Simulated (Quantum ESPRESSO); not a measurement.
# Calculated records

```cif
data_au
_symmetry_space_group_name_H-M 'P 1'
_symmetry_Int_Tables_number 1
_cell_length_a 4.0800
_cell_length_b 2.8850
_cell_length_c 25.0975
_cell_angle_alpha 90.000
_cell_angle_beta 90.000
_cell_angle_gamma 90.000
_cell_volume 295.42
loop_
_atom_site_label
_atom_site_type_symbol
_atom_site_fract_x
_atom_site_fract_y
_atom_site_fract_z
_atom_site_occupancy
Au1 Au 0.50000 0.50000 0.29883 1
Au2 Au 0.00000 0.00000 0.35631 1
Au3 Au 0.50000 0.50000 0.41379 1
Au4 Au 0.00000 0.00000 0.47126 1
Au5 Au 0.50000 0.50000 0.52874 1
Au6 Au 0.00000 0.00000 0.58621 1
Au7 Au 0.50000 0.50000 0.64369 1
Au8 Au 0.00000 0.00000 0.70117 1
_calc_subject 'Work function and surface energy of Au(110) against thickness'
_calc_method 'plane-wave DFT, PBE, GBRV ultrasoft pseudopotentials (and 1 further level or step)'
_calc_program 'Quantum ESPRESSO 7.5'
_calc_settings_of_one_run 'cutoff 40 Ry, smearing, Marzari-Vanderbilt smearing, smearing width 0.02 Ry, SCF threshold 1.00e-7, metal on, maxstep 100, builder fcc110, a 4.08, (3, 4, 5, 6, 7, 8) layers, vacuum 7.5, k 8, k2 10, gbrv-pbe-1.5 potentials, 8×10×1 k-mesh, assume isolated esm, esm bc bc1'
_calc_cost '2 runs, 27 min in all on 4 MPI ranks of Arm Neoverse V2, shared host (the runs of this entry)'
_calc_notes 'The slabs are cut from the bulk at the tabulated lattice constant and not relaxed; the surface energy comes from a straight line through the energies of all but the thinnest slab. Spin-orbit coupling is left out; depending on the atoms that carry the levels of interest, it can split and shift them by tenths of an eV to an eV or more.'
_calc_work_function_of_the_thickest_slab_pbe_gbrv_ultrasoft '5.01 eV'
_calc_unrelaxed_surface_energy_pbe_gbrv_ultrasoft '0.90 J/m²'
_calc_work_function_of_the_thickest_slab_lda_gbrv_ultrasoft '5.40 eV'
_calc_unrelaxed_surface_energy_lda_gbrv_ultrasoft '1.57 J/m²'
```

[Logs are printed without paths, hosts, clocks, repeated set-up lines and the standing remarks that a program may print on its own settings, such as how far it seeks lower states.]

[Hosts, paths, dates, database ids (printed as entryN), source tags and the programs' standing remarks are cut or masked in the printed files.]

[Maps of the electrostatic potential energy from the unnamed code leave out the sawtooth potential of an applied field or a dipole correction, so their vacuum need not be flat; planar profiles and work functions include it.]
